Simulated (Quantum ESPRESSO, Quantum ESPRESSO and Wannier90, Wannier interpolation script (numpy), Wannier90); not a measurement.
# 2H NiF2 monolayer: anomalous Hall and Nernst conductivities from Wannier functions

Aim: the intrinsic anomalous Hall and Nernst conductivities of 2H NiF2 monolayer, and how far they are converged.

Method: PBE, plane waves, spinors with spin–orbit coupling; Wannier interpolation, in Quantum ESPRESSO and Wannier90.

### 1. The structure

The cell holds 3 atoms: 1 Ni and 2 F. Cell: a = 2.306 Å, b = 2.306 Å, c = 15.340 Å, α = 90.0°, β = 90.0°, γ = 120.0°. own sheet built from covalent radii, 13 A of vacuum; start for a relaxation. Vacuum lies along c.

 

### 2. Coarse relaxation

The built sheet is only a guess, so atoms and in-plane cell are relaxed first, cheaply: no spin–orbit coupling and a coarse mesh. The height of the cell is held.

File relax.in:

```
&control
  calculation = 'vc-relax', prefix = 'w', outdir = './tmp', pseudo_dir = './pseudo', forc_conv_thr = 2e-03, etot_conv_thr = 1e-5, nstep = 45
/
&system
  ibrav = 0, nat = 3, ntyp = 2
  ecutwfc = 88
  occupations = 'smearing', smearing = 'fd', degauss = 0.003675
  nspin = 2
  starting_magnetization(1) = 0.167
/
&electrons
  conv_thr = 1e-09, mixing_beta = 0.4, electron_maxstep = 100
/
&ions
/
&cell
  cell_dofree = '2Dxy', press_conv_thr = 2.0
/
CELL_PARAMETERS angstrom
 2.3059400000 0.0000000000 0.0000000000
 -1.1529700000 1.9970030000 0.0000000000
 0.0000000000 0.0000000000 15.3400000000
ATOMIC_SPECIES
 Ni 1.0 Ni.upf
 F 1.0 F.upf
ATOMIC_POSITIONS crystal
 Ni 0.0000000000 0.0000000000 0.5000000000
 F 0.3333333300 0.6666666700 0.5764107200
 F 0.3333333300 0.6666666700 0.4235892800
K_POINTS automatic
 8 8 1 0 0 0
```

Command:

```console
OMP_NUM_THREADS=1 mpirun -n 4 pw.x -nk 4 -in relax.in > relax.out
```

The log of the run:

```text
[excerpt: banner, timings and solver notes left out]
Program PWSCF v.7.5 starts
     bravais-lattice index     =            0
     lattice parameter (alat)  =       4.3576  a.u.
     unit-cell volume          =     476.7039 (a.u.)^3
     number of atoms/cell      =            3
     number of atomic types    =            2
     number of electrons       =        32.00
     number of Kohn-Sham states=           20
[...]
General routines
     Parallel routines
=------------------------------------------------------------------------------=
   JOB DONE.
=------------------------------------------------------------------------------=
Note: The following floating-point exceptions are signalling: IEEE_DENORMAL
   JOB DONE.
=------------------------------------------------------------------------------=
Note: The following floating-point exceptions are signalling: IEEE_DENORMAL
[key lines of the parts left out:]
!    total energy              =    -434.09043840 Ry
total magnetization       =     2.00 Bohr mag/cell
the Fermi energy is    -2.1140 ev
convergence has been achieved in  14 iterations
```

It took 64 s on 4 MPI ranks of Intel Xeon Platinum 8488C (Sapphire Rapids), shared host; 4.2 min of CPU time.

Over 7 geometries the lattice constant goes from 2.306 to 2.574 Å and the thickness between the outer atoms from 2.34 to 2.69 Å; the total force ends at 0.0095 eV/Å.

### 3. Relaxation

A finer mesh and a tighter force limit finish the relaxation; a new start also renews the basis for the changed cell.

File relax.in:

```
&control
  calculation = 'vc-relax', prefix = 'w', outdir = './tmp', pseudo_dir = './pseudo', forc_conv_thr = 4e-04, etot_conv_thr = 1e-5, nstep = 45
/
&system
  ibrav = 0, nat = 3, ntyp = 2
  ecutwfc = 88
  occupations = 'smearing', smearing = 'fd', degauss = 0.003675
  nspin = 2
  starting_magnetization(1) = 0.167
/
&electrons
  conv_thr = 1e-09, mixing_beta = 0.4, electron_maxstep = 100
/
&ions
/
&cell
  cell_dofree = '2Dxy', press_conv_thr = 0.5
/
CELL_PARAMETERS angstrom
 2.5735296990 0.0000000000 0.0000000000
 -1.2867648495 2.2287420967 0.0000000000
 0.0000000000 0.0000000000 15.3400000000
ATOMIC_SPECIES
 Ni 1.0 Ni.upf
 F 1.0 F.upf
ATOMIC_POSITIONS crystal
 Ni -0.0000000000 0.0000000000 0.5000000000
 F 0.3333333333 0.6666666667 0.5876176255
 F 0.3333333333 0.6666666667 0.4123823745
K_POINTS automatic
 10 10 1 0 0 0
```

The log of the run:

```text
[excerpt: banner, timings and solver notes left out]
[banner, memory and clock lines left out]
     bravais-lattice index     =            0
     lattice parameter (alat)  =       4.8633  a.u.
     unit-cell volume          =     593.7600 (a.u.)^3
     number of atoms/cell      =            3
     number of atomic types    =            2
     number of electrons       =        32.00
[...]
0.00000000   0.00000000  -0.00001788            0.00        0.00       -2.63
     XML data file, charge density, pseudopotentials, collected wavefunctions
                                        0.00s GPU  (    2125 calls)
Note: The following floating-point exceptions are signalling: IEEE_DENORMAL
                                        0.00s GPU  (    2125 calls)
Note: The following floating-point exceptions are signalling: IEEE_DENORMAL
[key lines of the parts left out:]
!    total energy              =    -434.13193281 Ry
total magnetization       =     2.00 Bohr mag/cell
the Fermi energy is    -2.6661 ev
convergence has been achieved in  14 iterations
```

Wall time 2.1 min (4 MPI ranks).

Over 8 geometries the lattice constant goes from 2.574 to 2.765 Å and the thickness between the outer atoms from 2.69 to 2.52 Å; the total force ends at 5.0e-4 eV/Å.

### 4. Self-consistent run

Without spin–orbit coupling the anomalous Hall conductivity of a collinear magnet vanishes, so the run uses two-component states. It also sets the energy scale for the windows of the Wannier step. With the coupling on, the direction of the moments lowers the symmetry and decides which components may be finite.

Starting order: parallel moments, majority spin along (0.00, 0.00, 1.00).

File scf.in:

```
&control
  calculation = 'scf', prefix = 'w', outdir = './tmp', pseudo_dir = './pseudo'
/
&system
  ibrav = 0, nat = 3, ntyp = 2
  ecutwfc = 83
  occupations = 'smearing', smearing = 'mv', degauss = 0.009996
  nbnd = 39
  noncolin = .true., lspinorb = .true.
  starting_magnetization(1) = 0.167, angle1(1) = 0.0000, angle2(1) = 0.0000
/
&electrons
  conv_thr = 1e-09, mixing_beta = 0.1, mixing_mode = 'plain', electron_maxstep = 100
/
CELL_PARAMETERS angstrom
 2.76530479 0.00000000 0.00000000
 -1.38265240 2.39482420 0.00000000
 0.00000000 0.00000000 15.34000000
ATOMIC_SPECIES
 Ni 1.0 Ni.upf
 F 1.0 F.upf
ATOMIC_POSITIONS crystal
 Ni 0.00000000 0.00000000 0.50000000
 F 0.33333333 0.66666667 0.58223596
 F 0.33333333 0.66666667 0.41776404
K_POINTS automatic
 9 9 1 0 0 0
```

Command:

```console
OMP_NUM_THREADS=1 mpirun -n 4 pw.x -nk 4 -in scf.in > scf.out
```

The log of the run:

```text
[excerpt: banner, timings and solver notes left out]
[banner, memory and clock lines left out]
     bravais-lattice index     =            0
     lattice parameter (alat)  =       5.2257  a.u.
     unit-cell volume          =     685.5492 (a.u.)^3
     number of atoms/cell      =            3
     number of atomic types    =            2
     number of electrons       =        32.00
     number of Kohn-Sham states=           39
     kinetic-energy cutoff     =      83.0000  Ry
     charge density cutoff     =     332.0000  Ry
     scf convergence threshold =      1.0E-09
     mixing beta               =       0.1000
     number of iterations used =            8  plain     mixing
     Exchange-correlation= PBE
                           (   1   4   3   4   0   0   0)
     Noncollinear calculation with spin-orbit
     celldm(1)=   5.225669  celldm(2)=   0.000000  celldm(3)=   0.000000
     celldm(4)=   0.000000  celldm(5)=   0.000000  celldm(6)=   0.000000
     crystal axes: (cart. coord. in units of alat)
               a(1) = (   1.000000   0.000000   0.000000 )
               a(2) = (  -0.500000   0.866025   0.000000 )
               a(3) = (   0.000000   0.000000   5.547309 )
     reciprocal axes: (cart. coord. in units 2 pi/alat)
               b(1) = (  1.000000  0.577350 -0.000000 )
               b(2) = (  0.000000  1.154701  0.000000 )
               b(3) = (  0.000000 -0.000000  0.180268 )
     PseudoPot. # 1 for Ni read from file:
     ./pseudo/Ni.upf
     Pseudo is Norm-conserving + core correction, Zval = 18.0
     Generated using ONCVPSP code by D. R. Hamann
     PseudoPot. # 2 for F  read from file:
     ./pseudo/F.upf
     Pseudo is Norm-conserving + core correction, Zval =  7.0
     Generated using ONCVPSP code by D. R. Hamann
     atomic species   valence    mass     pseudopotential
     Ni               18.00     1.00000     Ni( 1.00)
     F                 7.00     1.00000     F ( 1.00)
     12 Sym. Ops. (no inversion) found
   Cartesian axes
     site n.     atom                  positions (alat units)
         1        Ni     tau(   1) = (   0.0000000   0.0000000   2.7736545  )
         2        F      tau(   2) = (  -0.0000000   0.5773503   3.2298427  )
         3        F      tau(   3) = (  -0.0000000   0.5773503   2.3174662  )
     number of k points=    19  Marzari-Vanderbilt smearing, width (Ry)=  0.0100
                       cart. coord. in units 2pi/alat
        k(    1) = (   0.0000000   0.0000000   0.0000000), wk =   0.0123457
[... cut ...]
    -5.6470  -5.0599  -4.6634  -4.4625  -4.3279  -4.0929  -3.1940  -3.0329
    -2.4957  -2.2036   2.3719   2.6777   6.5041   6.5562   6.5861
          k =-0.1111 0.4491 0.0000 (  8741 PWs)   bands (ev):
  -107.4646-105.6707 -69.1700 -68.6996 -66.7784 -66.1839 -65.8187 -65.1211
   -26.0710 -25.7470 -25.7293 -25.3916  -9.4091  -9.1019  -8.9810  -8.7200
    -8.3930  -8.2939  -8.1944  -7.3311  -7.2645  -7.2014  -6.9902  -6.5481
    -5.5898  -4.8242  -4.5977  -4.4744  -4.3546  -4.0229  -3.2919  -2.9400
    -2.3419  -2.0759   3.6887   3.9711   7.5899   7.8169   8.3160
          k =-0.1111 0.5774 0.0000 (  8734 PWs)   bands (ev):
  -107.4640-105.6701 -69.1698 -68.7022 -66.7819 -66.1869 -65.8186 -65.1250
   -26.0006 -25.6839 -25.6745 -25.3442  -9.5835  -9.2865  -9.1720  -8.6275
    -8.5053  -8.2839  -8.2304  -7.3441  -7.3306  -7.3037  -7.0239  -6.5771
    -5.4858  -4.7095  -4.5805  -4.5095  -4.3313  -3.9799  -3.3707  -2.8841
    -2.2660  -2.0368   4.6190   4.8275   6.4715   6.8722  10.4800
          k =-0.2222 0.3849 0.0000 (  8746 PWs)   bands (ev):
  -107.4647-105.6708 -69.1701 -68.6993 -66.7775 -66.1831 -65.8188 -65.1207
   -26.0856 -25.7611 -25.7378 -25.4004  -9.1515  -8.9622  -8.8466  -8.7665
    -8.4354  -8.1614  -8.1517  -7.5907  -7.3669  -7.2649  -7.1474  -6.5285
    -5.6214  -4.9340  -4.5746  -4.4989  -4.3440  -3.9572  -3.3447  -2.9082
    -2.3818  -2.0745   3.5496   3.8483   7.9926   8.0249   8.0940
          k =-0.2222 0.5132 0.0000 (  8698 PWs)   bands (ev):
  -107.4638-105.6699 -69.1696 -68.7032 -66.7826 -66.1872 -65.8185 -65.1269
   -25.9795 -25.6681 -25.6513 -25.3278  -9.2782  -9.2052  -8.9099  -8.6105
    -8.4395  -8.2660  -8.0705  -7.9126  -7.6149  -7.4941  -7.4093  -6.6039
    -5.4397  -4.7580  -4.7348  -4.3599  -4.3329  -3.8145  -3.5899  -2.7668
    -2.2681  -2.0233   4.7409   4.9769   7.3032   7.6793   9.9737
          k =-0.3333 0.5774 0.0000 (  8706 PWs)   bands (ev):
  -107.4635-105.6696 -69.1695 -68.7047 -66.7844 -66.1887 -65.8185 -65.1294
   -25.9435 -25.6436 -25.6136 -25.3024  -9.3984  -8.7674  -8.5659  -8.5299
    -8.4809  -8.4651  -8.2520  -8.2168  -7.8536  -7.6606  -7.5856  -6.6424
    -5.2645  -4.9479  -4.6976  -4.3660  -4.0191  -3.9501  -3.7164  -2.6812
    -2.2300  -2.0134   5.3437   5.5148   7.1272   7.5818  10.0454
     the Fermi energy is    -2.6542 ev
!    total energy              =    -434.08025884 Ry
     estimated scf accuracy    <          6.6E-10 Ry
     smearing contrib. (-TS)   =      -0.00007220 Ry
     internal energy E=F+TS    =    -434.08018664 Ry
     The total energy is F=E-TS. E is the sum of the following terms:
     one-electron contribution =   -1880.97875286 Ry
     hartree contribution      =     943.89887768 Ry
     xc contribution           =     -64.93973694 Ry
     ewald contribution        =     567.93942547 Ry
     total magnetization       =    -0.00    -0.00     1.99 Bohr mag/cell
     absolute magnetization    =     2.06 Bohr mag/cell
     convergence has been achieved in  18 iterations
     XML data file, charge density, pseudopotentials, collected wavefunctions
                                        0.00s GPU  (     321 calls)
                                        0.00s GPU  (     321 calls)
```

It took 88 s on 4 MPI ranks.

This step gave:

- Fermi energy: -2.654 eV
- magnetization: 0, 0, 1.99 μB
- absolute magnetization: 2.06 μB

Spin moment in the sphere by atom:

| atom | x (μB) | y (μB) | z (μB) | size |
| --- | --- | --- | --- | --- |
| Ni1 | 0.00 | 0.00 | 1.60 | 1.60 |
| F2 | 0.00 | 0.00 | 0.17 | 0.17 |
| F3 | 0.00 | 0.00 | 0.17 | 0.17 |

The run ends ferromagnetic, in the typed pattern.

### 5. Reference path

A path that lies mostly off the mesh serves as the test of the interpolation.

File bands.in:

```
&control
  calculation = 'bands', prefix = 'w', outdir = './tmp', pseudo_dir = './pseudo', verbosity = 'low'
/
&system
  ibrav = 0, nat = 3, ntyp = 2
  ecutwfc = 83
  occupations = 'smearing', smearing = 'mv', degauss = 0.009996
  nbnd = 39
  noncolin = .true., lspinorb = .true.
  starting_magnetization(1) = 0.167, angle1(1) = 0.0000, angle2(1) = 0.0000
/
&electrons
  conv_thr = 1e-09, mixing_beta = 0.1, mixing_mode = 'plain', electron_maxstep = 100, diago_full_acc = .true.
/
CELL_PARAMETERS angstrom
 2.76530479 0.00000000 0.00000000
 -1.38265240 2.39482420 0.00000000
 0.00000000 0.00000000 15.34000000
ATOMIC_SPECIES
 Ni 1.0 Ni.upf
 F 1.0 F.upf
ATOMIC_POSITIONS crystal
 Ni 0.00000000 0.00000000 0.50000000
 F 0.33333333 0.66666667 0.58223596
 F 0.33333333 0.66666667 0.41776404
K_POINTS crystal_b
4
 0.00000000 0.00000000 0.00000000 10
 0.50000000 0.00000000 0.00000000 10
 0.33333333 0.33333333 0.00000000 10
 0.00000000 0.00000000 0.00000000 10
```

Command:

```console
OMP_NUM_THREADS=1 mpirun -n 4 pw.x -nk 4 -in bands.in > bands.out
```

The log of the run:

```text
[excerpt: banner, timings and solver notes left out]
[banner, memory and clock lines left out]
     bravais-lattice index     =            0
     lattice parameter (alat)  =       5.2257  a.u.
     unit-cell volume          =     685.5492 (a.u.)^3
     number of atoms/cell      =            3
     number of atomic types    =            2
     number of electrons       =        32.00
     number of Kohn-Sham states=           39
     kinetic-energy cutoff     =      83.0000  Ry
     charge density cutoff     =     332.0000  Ry
     Exchange-correlation= PBE
[...]
-2.6294  -2.5181   0.0025   0.2674   4.2096   4.2808   4.5595
          k = 0.0000 0.0000 0.0000 (  8779 PWs)   bands (ev):
  -107.4689-105.6753 -69.1718 -68.6777 -66.7486 -66.1584 -65.8193 -65.0875
   -26.6294 -26.3202 -26.0885 -25.7648  -9.8322  -9.5850  -7.4660  -7.4643
    -7.4410  -7.3964  -6.9302  -6.9200  -6.8595  -6.5629  -6.4096  -6.3587
    -5.2935  -4.9694  -4.8856  -4.4246  -4.1721  -4.0516  -3.1537  -3.0224
    -2.6252  -2.5300  -0.1383   0.1228   4.1006   4.1715   4.4777
     XML data file, pseudopotentials, collected wavefunctions
                                        0.00s GPU  (     361 calls)
                                        0.00s GPU  (     361 calls)
```

Elapsed: 65 s, on 4 MPI ranks; 4.3 min of CPU time.

### 6. Non-self-consistent run

This interface needs every point of a uniform mesh, without symmetry, and many empty states for the outer window.

File nscf.in:

```
&control
  calculation = 'nscf', prefix = 'w', outdir = './tmp', pseudo_dir = './pseudo', verbosity = 'low'
/
&system
  ibrav = 0, nat = 3, ntyp = 2
  ecutwfc = 83
  occupations = 'smearing', smearing = 'mv', degauss = 0.009996
  nbnd = 102
  noncolin = .true., lspinorb = .true.
  starting_magnetization(1) = 0.167, angle1(1) = 0.0000, angle2(1) = 0.0000
  nosym = .true., noinv = .true.
/
&electrons
  conv_thr = 1e-09, mixing_beta = 0.1, mixing_mode = 'plain', electron_maxstep = 100, diago_full_acc = .true.
/
CELL_PARAMETERS angstrom
 2.76530479 0.00000000 0.00000000
 -1.38265240 2.39482420 0.00000000
 0.00000000 0.00000000 15.34000000
ATOMIC_SPECIES
 Ni 1.0 Ni.upf
 F 1.0 F.upf
ATOMIC_POSITIONS crystal
 Ni 0.00000000 0.00000000 0.50000000
 F 0.33333333 0.66666667 0.58223596
 F 0.33333333 0.66666667 0.41776404
K_POINTS crystal
36
 0.0000000000 0.0000000000 0.0000000000 0.02777778
 0.0000000000 0.1666666667 0.0000000000 0.02777778
 0.0000000000 0.3333333333 0.0000000000 0.02777778
 ... (the rest of the uniform mesh)
```

Command:

```console
OMP_NUM_THREADS=1 mpirun -n 4 pw.x -nk 4 -in nscf.in > nscf.out
```

The log of the run:

```text
[excerpt: banner, timings and solver notes left out]
[banner, memory and clock lines left out]
     bravais-lattice index     =            0
     lattice parameter (alat)  =       5.2257  a.u.
     unit-cell volume          =     685.5492 (a.u.)^3
     number of atoms/cell      =            3
     number of atomic types    =            2
     number of electrons       =        32.00
     number of Kohn-Sham states=          102
     kinetic-energy cutoff     =      83.0000  Ry
     charge density cutoff     =     332.0000  Ry
[...]
19.6086  19.6502  20.0129  20.0787  20.2247  20.2316  20.4392  20.4946
    20.8230  20.8542  22.1414  22.1692  22.2085  22.2442  22.5066  22.5670
    22.8783  22.9729  24.5729  24.6072  24.7084  25.0171  25.2062  25.2712
    25.7575  25.8155  26.4864  26.5589  26.9393  26.9953  28.2262  28.2724
    28.4218  28.5174  29.7992  29.8706  30.9750  31.0502
     the Fermi energy is    -2.6522 ev
     (compare with:    -2.6542 eV, computed in scf)
     XML data file, pseudopotentials, collected wavefunctions
                                        0.00s GPU  (     408 calls)
                                        0.00s GPU  (     408 calls)
```

Wall time 3.6 min (4 MPI ranks).

### 7. The interface to Wannier90

Overlaps between neighbouring points give spreads and the position operator; the spin matrices serve the spin current.

File pw2wan.in:

```
&inputpp
  outdir = './tmp', prefix = 'w', seedname = 'w'
  write_mmn = .true., write_amn = .true., write_spn = .true., spn_formatted = .true.
/
```

Command:

```console
OMP_NUM_THREADS=1 mpirun -n 4 pw2wannier90.x -in pw2wan.in > pw2wannier90.out
```

The log of the run:

```text
[excerpt: banner, timings and solver notes left out]
[banner, memory and clock lines left out]
     Reading nscf_save data
     ./tmp/w.save/
     IMPORTANT: XC functional enforced from input :
     Exchange-correlation= PBE
                           (   1   4   3   4   0   0   0)
     Any further DFT definition will be discarded
     Please, verify this is what you really want
     Reading collected, re-writing distributed wavefunctions
      Spin CASE ( non-collinear )
  Wannier mode is: standalone
  -----------------
  *** Reading nnkp
  -----------------
[...]
0.000000    0.000000    2.773654  2  1  1    1.000000
[... cut ...]
  *** Compute  A projections
  Number of local k points =       36
  AMN calculated
  ---------------
  *** Compute  M
  ---------------
  Number of local k points =       36
  MMN calculated
  ------------------
  *** Compute  Spin
  ------------------
  Number of local k points =       36
  SPIN calculated
  *** Orbital terms are not computed
  *** SHC terms are not computed
  ----------------
  *** Write bands
  ----------------
  *** Plot info is not printed
  *** Parity info is not printed
  ------------
  *** Stop pp
  ------------
     Internal routines:
     Internal routines:
```

It took 34 s on 4 MPI ranks.

(Continued in part 2 of 3.)

[Logs and program files are shortened in this print: banners, set-up blocks, solver, clock and traceback lines can be left out without a mark of their own.]

[Logs are printed without paths, hosts, clocks, repeated set-up lines and the standing remarks that a program may print on its own settings, such as how far it seeks lower states.]

[Hosts, paths, dates, database ids (printed as entryN), source tags and the programs' standing remarks are cut or masked in the printed files.]

[Where a cell is said to come from a database of computed structures, the database is the Materials Project.]

[Lattice constants of own cells that a recipe calls measured were typed without a cited source.]
